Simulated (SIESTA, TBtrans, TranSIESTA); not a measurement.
# 5 layers of Rh in Cu(111), on the host's in-plane sites (relaxed at zero bias, lead layers held): electron transport, part 4 of 4

A study of how the conductance of 5 layers of Rh in Cu(111), on the host's in-plane sites (relaxed at zero bias, lead layers held) changes with the level of theory. The current runs along the third cell vector; the first and last atoms are layers of the leads.

SIESTA 5.4.2, TranSIESTA 5.4.2 and TBtrans 5.4.2; PBE, numerical atomic orbitals (DZP), PseudoDojo norm-conserving files converted to PSML; other levels are named step by step (the session's first sound run).

So far, conductance (G₀): step 6 (T(E) at 0 V) 0.640; step 8 (case basis SZP, periodic cell) 0.599; step 10 (LDA PseudoDojo norm-conserving, case functional LDA, periodic …) 0.628. Also open channels of the lead: step 6 0.802; step 8 0.802.

In doubt: a PseudoDojo file used here is known to give poor structures and forces (steps 11, 12), which bears on pressures, cells, forces and phonons.

### 11. Self-consistent junction, 0 V

This step: PBE, numerical atomic orbitals (DZP), PseudoDojo norm-conserving files converted to PSML; periodic run of the junction (SIESTA 5.4.2).

 The transverse mesh named in this case acts in the transmission step alone.

DEV.fdf

```
SystemLabel DEV
NumberOfAtoms 18
NumberOfSpecies 2
%block ChemicalSpeciesLabel
  1 29 Cu
  2 45 Rh
%endblock ChemicalSpeciesLabel
LatticeConstant 1.0 Ang
%block LatticeVectors
  2.573869 0.000000 0.000000
  1.286934 2.229036 0.000000
  0.000000 0.000000 39.560821
%endblock LatticeVectors
AtomicCoordinatesFormat Ang
%block AtomicCoordinatesAndAtomicSpecies
  0.000000 0.000000 1.050777 1
  1.286934 0.743012 3.152332 1
  2.573869 1.486024 5.253887 1
  -0.000006 -0.000003 7.434795 1
  1.286918 0.743002 9.636356 1
  2.573877 1.486029 11.841666 1
  0.000414 0.000242 14.099892 2
  1.286830 0.742955 16.412477 2
  2.573860 1.486002 18.730105 2
  0.000017 0.000014 21.048792 2
  1.287081 0.743103 23.358761 2
  2.573846 1.486011 25.615665 1
  0.000024 0.000013 27.821226 1
  1.286940 0.743016 30.022455 1
  2.573867 1.486023 32.180259 1
  0.000000 0.000000 34.306934 1
  1.286934 0.743012 36.408489 1
  2.573869 1.486024 38.510044 1
%endblock AtomicCoordinatesAndAtomicSpecies
XC.Functional GGA
XC.Authors PBE
PAO.BasisSize DZP
PAO.EnergyShift 0.01 Ry
PAO.SplitNorm 0.15
Mesh.Cutoff 300 Ry
ElectronicTemperature 300 K
Spin non-polarized
MaxSCFIterations 200
SCF.MustConverge true
SCF.DM.Tolerance 0.0001
SCF.H.Tolerance 0.001 eV
SCF.Mixer.Method Pulay
SCF.Mixer.Weight 0.05
SCF.Mixer.History 10
WriteMullikenPop 1
%block kgrid.MonkhorstPack
  10 0 0 0.0
  0 10 0 0.0
  0 0 2 0.0
%endblock kgrid.MonkhorstPack
%block TS.Elecs
  Left
  Right
%endblock TS.Elecs
%block TS.Elec.Left
  HS ELEC.TSHS
  DM-init bulk
  chemical-potential Left
  semi-inf-direction -A3
  electrode-position 1
  bulk true
  Eta 0.0001 eV
  Out-of-core true
  tbt.Out-of-core false
%endblock TS.Elec.Left
%block TS.Elec.Right
  HS ELEC.TSHS
  DM-init bulk
  chemical-potential Right
  semi-inf-direction +A3
  electrode-position end -1
  bulk true
  Eta 0.0001 eV
  Out-of-core true
  tbt.Out-of-core false
%endblock TS.Elec.Right
%block TS.ChemPots
  Left
  Right
%endblock TS.ChemPots
%block TS.ChemPot.Left
  mu V/2
  contour.eq
    begin
      C-Left
      T-Left
    end
%endblock TS.ChemPot.Left
%block TS.Contour.C-Left
  part circle
  from -130.0 eV + V/2 to -10 kT + V/2
  points 40
  method g-legendre
%endblock TS.Contour.C-Left
%block TS.Contour.T-Left
  part tail
  from prev to inf
  points 10
  method g-fermi
%endblock TS.Contour.T-Left
%block TS.ChemPot.Right
  mu -V/2
  contour.eq
    begin
      C-Right
      T-Right
    end
%endblock TS.ChemPot.Right
%block TS.Contour.C-Right
  part circle
  from -130.0 eV - V/2 to -10 kT - V/2
  points 40
  method g-legendre
%endblock TS.Contour.C-Right
%block TS.Contour.T-Right
  part tail
  from prev to inf
  points 10
  method g-fermi
%endblock TS.Contour.T-Right
TS.Elecs.Neglect.Principal true
TS.Contours.Eq.Pole 2.5 eV
%block TS.Contours.nEq
  neq
%endblock TS.Contours.nEq
%block TS.Contour.nEq.neq
  part line
  from -|V|/2 - 5 kT to |V|/2 + 5 kT
  delta 0.02 eV
  method mid-rule
%endblock TS.Contour.nEq.neq
Diag.ParallelOverK true
SaveElectrostaticPotential true
DM.UseSaveDM true
SolutionMethod diagon
TS.HS.Save true
```

Started as:

```bash
OMP_NUM_THREADS=1 mpirun -n 4 siesta DEV.fdf > dense.scf0.out
```

Log:

```text
[...]
initatomlists: Number of atoms, orbitals, and projectors:     18   342   324
siesta: k-grid: Number of k-points = 116
Attempting to read DM from file... Failed...
InitMesh: MESH = 24 x 24 x 432 = 248832
[...]
iscf     Eharris(eV)        E_KS(eV)     FreeEng(eV)     dDmax    Ef(eV) dHmax(eV)
[...]
scf:   35   -83010.598395   -83010.598392   -83010.619305  0.000097 -1.713789  0.001892
   scf:   36   -83010.598393   -83010.598393   -83010.619305  0.000055 -1.713894  0.001264
   scf:   37   -83010.598394   -83010.598394   -83010.619305  0.000040 -1.713837  0.001139
   scf:   38   -83010.598394   -83010.598394   -83010.619305  0.000025 -1.713863  0.000656
[...]
SCF Convergence by DM+H criterion
max |DM_out - DM_in|         :     0.0000253693
max |H_out - H_in|      (eV) :     0.0006559651
SCF cycle converged after 38 iterations
siesta:         Total =  -83010.598394
siesta:         Fermi =      -1.713863
Job completed
```

Elapsed: 4 min, on 4 MPI ranks of Arm Neoverse V1, shared host; peak memory 0.95 GiB.

Counted from each run's Fermi level, the end layer's on-site energies lie 0.045 eV from those of the bulk electrode, a small step on average.

### 12. T(E) at 0 V (run 3)

This step: PBE, numerical atomic orbitals (DZP), PseudoDojo norm-conserving files converted to PSML; Hamiltonian of the periodic cell between leads' self-energies (TBtrans 5.4.2).

TBT.fdf

```
TS.Voltage 0 eV
TBT.HS DEV.TSHS
%block TBT.k
  40 0 0 0.0
  0 40 0 0.0
  0 0 1 0.0
%endblock TBT.k
%block TBT.Contour.line
  from -0.62 eV to 0.62 eV
  delta 0.04 eV
  method mid-rule
%endblock TBT.Contour.line
TBT.T.Bulk true
TBT.DOS.Gf true
TBT.T.Eig 0
TBT.Elecs.Eta 0.0001 eV
%include DEV.fdf
```

Started as:

```bash
OMP_NUM_THREADS=1 mpirun -n 4 tbtrans TBT.fdf > dense.tbt0.out
```

Log:

```text
[set-up: chosen lines alone; mixer, timer, moment and ruler lines and repeats of a warning are left out throughout]
                           *  WELCOME TO TBtrans  *
reinit: Reading from file TBT.fdf
reinit: System Label: DEV
tbt: Number of transport k-points = 802
tbt: Electronic temperature (reference)             =  300.0000 K
tbt: No applied bias
tbt:           >> Electrodes <<
tbt: >> Left
tbt:   Chemical shift                               =    0.000000 eV
tbt:   Electronic temperature                       =  300.000000 K
[...]
tbt:   Electronic temperature                       =  300.000000 K
tbt:   Electrode self-energy imaginary Eta          =  0.1000E-03 eV
ts:              >> TBtrans contour <<
 Left principal cell is perfect!
 Right principal cell is perfect!
Region (12): [A]-device
  [ 4 -- 15 ]
  [ 1 -- 3 ]
  [ 4 -- 6 ]
  [ 16 -- 18 ]
  [ 13 -- 15 ]
Region (5): [TRI] device region
tbt: [memory] sum of electrode and sparse: 6.164 MB
tbt: Estimated file size of DEV.TBT.nc: 32.751 MB
[...]
Currents (ensure entire Fermi function window):
Left -> Right, V [V] / I [A]:  0.00000     V /  0.00000     A
Left -> Right, V [V] / P [W]:  0.00000     V /  0.00000     W
```

Run time: 3.1 min. Hardware: 4 MPI ranks; peak memory 0.35 GiB.

One spin. The transmission by energy, zero at the Fermi level:

```csv
energy (eV),transmission
-0.600,0.559
-0.560,0.551
-0.520,0.532
-0.480,0.551
-0.440,0.542
-0.400,0.533
-0.360,0.541
-0.320,0.539
-0.280,0.546
-0.240,0.540
-0.200,0.550
-0.160,0.563
-0.120,0.572
-0.080,0.574
-0.040,0.599
0.000,0.612
0.040,0.622
0.080,0.613
0.120,0.608
0.160,0.584
0.200,0.554
0.240,0.558
0.280,0.555
0.320,0.556
0.360,0.519
0.400,0.510
0.440,0.504
0.480,0.502
0.520,0.513
0.560,0.514
0.600,0.532
```

The conductance is 0.607 G0, 5.1 % under that of the case periodic cell. The layers next to the electrodes carry up to 5.7 times the density of states of their neighbours, as a mean over the energy window, which a clean join to the bulk electrodes would not give, so these densities of states aren't the junction's own. In two junctions of this kind that were run again with their own Hamiltonian in the electrode layers, the excess vanished and the conductance moved by 4 and 5 % (one of them with a smaller broadening too); single k-points can move more. Per area that is a resistance of 0.00122 Ω µm², or 0.277 fΩ m² once the contact resistance of the lead's 0.7864 channels (thermal mean) is taken off.

### 13. The ladder of levels

This step: transmission of one junction over levels of basis, functional and code, with cost (SIESTA post-processed).

The levels are set side by side. They share one geometry, unless a row names other leads, so they differ by the settings that each row names.

Times from shared hosts; unsound rungs are left out. Ladder, by row:

```csv
level,program,"T at E_F, sum over listed spins",conductance (G0),r.m.s. of T(E) from the first row,"core-minutes, all zero-bias steps"
periodic cell,TBtrans,0.6462,0.6398,0,19.22
"basis SZP, periodic cell",TBtrans,0.6053,0.599,0.04,11.22
"functional LDA, periodic cell",TBtrans,0.6372,0.6276,0.01448,20.65
"periodic cell, transverse k mesh 40×40",TBtrans,0.612,0.6075,0.03125,29.74
```

1e-10 stands for smaller values and for energies where a level's lead has no channel. The transmission by energy, zero at the Fermi level:

```csv
energy (eV),periodic cell,"basis SZP, periodic cell","functional LDA, periodic cell","periodic cell, transverse k mesh …"
-0.600,0.605,0.567,0.594,0.559
-0.560,0.584,0.571,0.586,0.551
-0.520,0.561,0.530,0.549,0.532
-0.480,0.593,0.547,0.570,0.551
-0.440,0.555,0.530,0.537,0.542
-0.400,0.520,0.491,0.510,0.533
-0.360,0.515,0.490,0.516,0.541
-0.320,0.510,0.503,0.505,0.539
-0.280,0.499,0.485,0.488,0.546
-0.200,0.519,0.468,0.492,0.550
-0.160,0.537,0.510,0.509,0.563
-0.120,0.552,0.509,0.542,0.572
-0.080,0.582,0.513,0.561,0.574
-0.040,0.628,0.583,0.620,0.599
0.000,0.646,0.605,0.637,0.612
0.040,0.674,0.643,0.657,0.622
0.080,0.639,0.606,0.619,0.613
0.120,0.614,0.592,0.607,0.608
0.160,0.581,0.551,0.583,0.584
0.200,0.527,0.494,0.526,0.554
0.280,0.601,0.548,0.603,0.555
0.320,0.617,0.547,0.595,0.556
0.360,0.545,0.475,0.561,0.519
0.400,0.523,0.466,0.522,0.510
0.440,0.500,0.445,0.494,0.504
0.520,0.485,0.464,0.476,0.513
0.560,0.520,0.525,0.505,0.514
0.600,0.567,0.589,0.545,0.532
```

### 14. Results

```
conductance, periodic cell                                                           : 0.640 G₀
conductance, basis SZP, periodic cell                                                : 0.599 G₀
conductance, functional LDA, periodic cell                                           : 0.628 G₀
conductance, periodic cell, transverse k mesh 40×40                                  : 0.607 G₀
largest force component left on a free atom in the relaxation shown, at its settings : 0.0747 eV/Å
```

The conductance is 0.640 G0 by periodic cell and spans 0.599 (basis SZP, periodic cell) to 0.640 G0 (periodic cell) over the 4 levels of the ladder counted here; side tests aren't counted. So the choice hardly matters here. In the case periodic cell the junction passes 80 % of what the lead's channels allow. Among rungs that give a conductance the cost spans 11 to 30 core-minutes on shared hosts, where costs within about 30 % count as alike and the number of cycles enters too; among the ladder's rungs the cheapest within 10 % of the conductance by periodic cell is basis SZP, periodic cell, a match at the Fermi level that need not hold over the whole curve. In the case basis SZP, periodic cell T(E) doesn't run one way near the Fermi level; it lies from 0.51 to 0.64 within 0.08 eV. T(E) is not on one transverse mesh throughout (20×20 and 40×40), so differences between cases hold the meshes' errors too. The join to the bulk electrodes is poor in 4 of the transmission runs shown, as the density of states beside them shows, so differences of a few per cent between cases aren't significant. The film keeps the host's in-plane lattice and layer stacking, a strained phase that need not be stable. Of the session's 16 records, 4 are not shown: repeated electrode runs and relaxations, cycles of the same form as earlier ones, some side tests of settings, or summaries that rest on unsound runs.

[Logs are printed without paths, hosts, clocks, repeated set-up lines and the standing remarks that a program may print on its own settings, such as how far it seeks lower states.]

[Hosts, paths, dates, database ids (printed as entryN), source tags and the programs' standing remarks are cut or masked in the printed files.]

[The hand estimate by Mott's formula is printed only where it lies within 25 % of the full integral.]
